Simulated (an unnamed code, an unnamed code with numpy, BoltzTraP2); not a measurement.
# Strain and the band edges of PbO (invented, started as wurtzite), part 2 of 2

Aim: how do the band edges of PbO (invented, started as wurtzite) move and split under small strains? The cell was relaxed beforehand at this level; its volume lies 37.6 % over that of the starting entry.

unnamed code; DFT PBEsol, scalar-relativistic, plane waves, PAW.

So far. Step 5 (Strained cell: uniform, -0.5 %): The pressure is 1.03 GPa.

## 8. Strained cell: along z, +0.5 %

A stretch along z gives the potentials and stresses for that axis.

The cell differs from the one that the last finished run ended in (a 4.154 → 4.175 Å, c 5.581 → 5.609 Å; other edges change by under 0.2 %).

The input, input.yaml:

```yaml
crystal:
  lattice:
    - [4.174851257, -3.432e-07, 0.0]
    - [-2.0874253313, 3.6155274172, 0.0]
    - [0.0, 0.0, 5.6092856806]
  atoms:
    - { symbol: Pb, position: [0.3333333333, 0.6666666667, -0.0218594197] }
    - { symbol: Pb, position: [0.6666666667, 0.3333333333, 0.4781405803] }
    - { symbol: O, position: [0.3333333333, 0.6666666667, 0.3968594197] }
    - { symbol: O, position: [0.6666666667, 0.3333333333, 0.8968594197] }
kpoints:
  mp_grid: { grid: [6, 6, 4] }
hamiltonian:
  xc: pbesol
scf:
  occupations: { method: gaussian, width: 0.01 }
  n_extra_bands: 8
output:
  forces: true
  stress: true
  eigenvalues: true
  eigenstates:
    kpoints:
      - [0.5, 0.5, -0.406960153]
      - [0.0, 0.5, -0.406960153]
      - [0.5, 0.0, -0.406960153]
      - [0.333333333, 0.333333333, 0.5]
  write_potential: true
  volumetric_format: npy
relax:
  adjacent_minimum: "off"
  f_tol: 0.002
  max_steps: 30
```

The run is started by

```console
$ dft run input.yaml --threads 2 --pin off --max-ram 5120MiB --backend cpu --events-out ev --progress --plain --runs-dir out
```

Numbers of over 12 decimals in the logs are rounded to 6 here.

The log of the run:

```text
[...]
Crystal: 4 atoms, lattice volume = 84.668 Å³
Basis set: ecut = 420 eV, 1645 PW (Γ), exchange–correlation on 60×60×80 points (8 copies of the dense FFT grid, shifted against one another)
Bands: 28, of which v1, the nominal top of the filled ones, is band 20 counted from 1 (19 counted from 0)
Symmetry: 12 space group operations
[...]
--- Relaxed structure (4 steps of the walk, 4 accepted, 0 SCFs on fresh bases) ---
  F+E_penalty+E_count = -24630.15958197 eV   max|allowed force component| = 6.427e-4 eV/Å
  atoms:
    - { symbol: Pb, position: [0.333333, 0.666667, -0.020683] }
    - { symbol: Pb, position: [0.666667, 0.333333, 0.479317] }
    - { symbol: O, position: [0.333333, 0.666667, 0.395683] }
    - { symbol: O, position: [0.666667, 0.333333, 0.895683] }
[key lines of the parts left out:]
SCF converged after 2 iterations
Free energy (F): -24630.159582 eV
Fermi energy:    8.721406 eV
P = ⅓ Tr σ = -0.2500 GPa (-2.500 kbar)
```

It took 10 s on 2 threads of Arm Neoverse V1, shared host; peak memory 0.34 GiB; 19 s of CPU time.

From the run's Fermi level; bands 1 to 20 are filled. Levels at the listed points:

```
    k1      k2      k3  band 18 (eV)  band 19 (eV)  band 20 (eV)  band 21 (eV)  band 22 (eV)  band 23 (eV)
   0.5     0.5  -0.407        -3.441        -1.832        -1.463        0.8098         1.139         3.602
     0     0.5  -0.407        -3.441        -1.832        -1.463        0.8098         1.139         3.602
   0.5       0  -0.407        -3.441        -1.832        -1.463        0.8098         1.139         3.602
0.3333  0.3333     0.5        -3.337       -0.8987       -0.8987         1.087         1.087          2.49
```

## 9. Strained cell: along z, -0.5 %

The same strain reversed: the difference of the two runs gives the linear term.

The cell differs from the one that the last finished run ended in (c 5.609 → 5.553 Å).

input.yaml, as its differences from that of step 8:

```diff
@@ -4,3 +4,3 @@
     - [-2.0874253313, 3.6155274172, 0.0]
-    - [0.0, 0.0, 5.6092856806]
+    - [0.0, 0.0, 5.5534718928]
   atoms:
```

The log of the run:

```text
[...]
Crystal: 4 atoms, lattice volume = 83.826 Å³
Basis set: ecut = 420 eV, 1633 PW (Γ), exchange–correlation on 60×60×80 points (8 copies of the dense FFT grid, shifted against one another)
Bands: 28, of which v1, the nominal top of the filled ones, is band 20 counted from 1 (19 counted from 0)
Symmetry: 12 space group operations
[...]
--- Relaxed structure (3 steps of the walk, 3 accepted, 0 SCFs on fresh bases) ---
  F+E_penalty+E_count = -24630.15921739 eV   max|allowed force component| = 4.547e-4 eV/Å
  atoms:
    - { symbol: Pb, position: [0.333333, 0.666667, -0.022815] }
    - { symbol: Pb, position: [0.666667, 0.333333, 0.477185] }
    - { symbol: O, position: [0.333333, 0.666667, 0.397815] }
    - { symbol: O, position: [0.666667, 0.333333, 0.897815] }
[key lines of the parts left out:]
SCF converged after 5 iterations
Free energy (F): -24630.159217 eV
Fermi energy:    8.872402 eV
P = ⅓ Tr σ = 0.2701 GPa (2.701 kbar)
```

Run time: 8.3 s. Hardware: 2 threads; peak memory 0.34 GiB.

From the run's Fermi level; bands 1 to 20 are filled. Levels at the listed points:

```
    k1      k2      k3  band 18 (eV)  band 19 (eV)  band 20 (eV)  band 21 (eV)  band 22 (eV)  band 23 (eV)
   0.5     0.5  -0.407        -3.451        -1.828        -1.462        0.7831         1.125         3.586
     0     0.5  -0.407        -3.451        -1.828        -1.462        0.7831         1.125         3.586
   0.5       0  -0.407        -3.451        -1.828        -1.462        0.7831         1.125         3.586
0.3333  0.3333     0.5        -3.337       -0.8738       -0.8738         1.036         1.036         2.487
```

## 10. Deformation potentials

Levels of different cells share no zero. Differences between bands need none; single edges are taken against the potential at the nuclei and a deep semicore band.

This step: DFT PBEsol, scalar-relativistic, plane waves, PAW (unnamed code with numpy post-processing).

This step gave:

```
conduction volume potential             : -4.603 eV, from the deepest semicore band
valence volume potential                : -7.093 eV, from the deepest semicore band
longitudinal constants                  : 76.9, 76.9, 56.5 GPa, along x, y and z of the run's Cartesian frame, ions relaxed
modulus for uniform scaling (Voigt)     : 65.8 GPa
bulk modulus                            : 55.4 GPa
volume deformation potential of the gap : 2.49 eV, dE_gap/dlnV
pressure coefficient of the gap         : -81.2 meV/GPa
```

Central differences at +-0.005; hydro per unit volume strain; mean over a degenerate set; potential at the nuclei: smooth potential under a Gaussian of 0.2 Å, mean over atoms; neither reference gives absolute potentials. Deformation, by row:

```
strain        band          point  kx (Å⁻¹)  ky (Å⁻¹)  kz (Å⁻¹)  dE/d(strain), from the electrostatic potential at the nuclei (eV)  the same from the deepest semicore band (eV)  lowest branch less the mean (eV)  highest branch less the mean (eV)
 hydro  conduction  (0,-0.5,0.41)    -0.753     0.434    -0.458                                                             -0.798                                        -4.603                                 -                                  -
 hydro     valence              H    -1.003         0    -0.563                                                             -3.288                                        -7.093                                 0                                  0
    xx  conduction  (0,-0.5,0.41)    -0.753     0.434    -0.458                                                             -2.769                                         -7.13                                 -                                  -
    xx  conduction  (0,-0.5,0.41)         0    -0.869    -0.458                                                              1.883                                        -2.478                                 -                                  -
    xx     valence              H    -1.003         0    -0.563                                                             -2.434                                        -6.795                                 0                                  0
    zz  conduction  (0,-0.5,0.41)    -0.753     0.434    -0.458                                                              0.075                                        -2.511                                 -                                  -
    zz     valence              H    -1.003         0    -0.563                                                             -5.085                                        -7.671                                 0                                  0
```

One per cent more volume, by uniform scaling, moves the gap of 1.68 eV by +25 meV.

## 11. Summary of results

| Quantity | Value |
| --- | --- |
| conduction volume potential | -4.603 eV, from the deepest semicore band |
| valence volume potential | -7.093 eV, from the deepest semicore band |
| longitudinal constants | 76.9, 76.9, 56.5 GPa, along x, y and z of the run's Cartesian frame, ions relaxed |
| modulus for uniform scaling (Voigt) | 65.8 GPa |
| bulk modulus | 55.4 GPa |
| volume deformation potential of the gap | 2.49 eV, dE_gap/dlnV |
| pressure coefficient of the gap | -81.2 meV/GPa |

In words: The gap changes by 2.49 eV per unit of uniform volume strain, and by -81 meV per GPa of hydrostatic pressure. Uniform shrinking of the cell narrows the gap. Pressure strains the axes unevenly, so the pressure coefficient follows from the strain along each axis and is not the volume potential over the bulk modulus. Differences between bands need no reference. Shifts of a single edge depend on the reference, and neither one used here is absolute. Spin–orbit coupling is left out, which can shift and split bands of the heavier elements. The structure was built on a prototype and is not known to exist; its stability against other structures was not tested. An elastic constant combination is negative: this structure is mechanically unstable. Below cubic symmetry pressure strains the axes unequally, so the pressure coefficient is built from the potentials along the axes and differs from −a/B.

[Launcher and loader lines and one remark on files are left out of these logs.]

[Logs are printed without paths, hosts, clocks, repeated set-up lines and the standing remarks that a program may print on its own settings, such as how far it seeks lower states.]

[Hosts, paths, dates, database ids (printed as entryN), source tags and the programs' standing remarks are cut or masked in the printed files.]
